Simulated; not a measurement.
### Effective band structure of Y7ScS8 (Y on 88 % of the Sc sites, one arrangement)

It takes space group Fm-3m (No. 225, cubic). Conventional cell: a = 10.894 Å, b = 10.894 Å, c = 10.894 Å, α = 90.00°, β = 90.00°, γ = 90.00°. Nearest to Y lie 6 S at 2.72 Å. Nearest to Sc lie 6 S at 2.66 Å. Nearest to Y lie 6 S at 2.79 Å. S has 1 Sc at 2.66 Å and 5 Y at 2.72 to 2.79 Å nearest. Nearest to S lie 6 Y at 2.72 Å. It derives from ScS. Farther neighbours and most contacts between anions are not listed.

```
method                                                                                                  : DFT, PBE, plane-wave PAW, default files, scalar-relativistic
program                                                                                                 : unnamed code
settings of one run                                                                                     : cutoff 420 eV, 4×4×4 k-mesh, Fermi-Dirac occupations, smearing width 0.02 eV, photon energies (21.2, 60, 1486.7, 5950) eV, gaussian fwhm 0.2 eV, lorentzian fwhm at zero 0.2 eV, lorentzian slope 0.08 eV per eV, sample temperature 20 K, light linear, analyser angle 54.7 deg from the beam (unpolarised) or the polarisation (linear), emission gaussian fwhm 0.3 eV, DOS method Gaussian, spectral half width 0.1 eV, supercell matrix ([-2, 0, 0], [0, 0, 2], [0, 2, 0]), paw
cost                                                                                                    : 3 runs, 51 s in all on 4 threads of Arm Neoverse V1, shared host (the runs of this entry)
notes                                                                                                   : The structure was built from a prototype and need not be the compound’s stable phase. The program’s warnings: gradients without spin orbit. At 1486.7 eV the valence spectrum has its highest listed peaks within 13 eV at 0.1 eV (Y 4d), 0.5 eV (Y 4d) and 5.0 eV (S 3p), and the deeper Y 4p line at 23.4 eV is higher still (without the spin–orbit splitting that a measurement shows).
least gap of the main run, on its meshes and path                                                       : under 0.05 eV or none
weight of the stored levels near the edges (6 eV each way at most) held by levels of under half a state : 24 %, in 9.9 levels a point
strongest listed peak within 13 eV of the zero, at 1486.7 eV                                            : 5.0 eV binding, mostly S 3p
strongest listed peak within 13 eV of the zero, at 21.2 eV                                              : 5.0 eV binding, led by Y 4d
Y 4d centre of the filled part                                                                          : -4.97 eV (2.3 states an atom)
```

In Y7ScS8 (Y on 88 % of the Sc sites, one arrangement), 65 % of the unfolded weight of the stored levels near the edges (6 eV each way at most) lies in levels of weight 0.8 or more, which follow one band of the small cell, and 24 % in levels under 0.5; close or degenerate levels can share a band's weight without a visible splitting, and the cell has no clear gap on its mesh. At 21.2 eV the valence spectrum has its highest listed peaks within 10.8 eV at 0.1 eV (Y 4d), 0.5 eV (Y 4d), 1.2 eV (Y 4d) and 5.0 eV (mixed, Y 4d leading).

[Logs are printed without paths, hosts, clocks, repeated set-up lines and the standing remarks that a program may print on its own settings, such as how far it seeks lower states.]

[Hosts, paths, dates, database ids (printed as entryN), source tags and the programs' standing remarks are cut or masked in the printed files.]

[Maps of the electrostatic potential energy from the program leave out the sawtooth potential of an applied field or a dipole correction, so their vacuum need not be flat; work functions include it.]
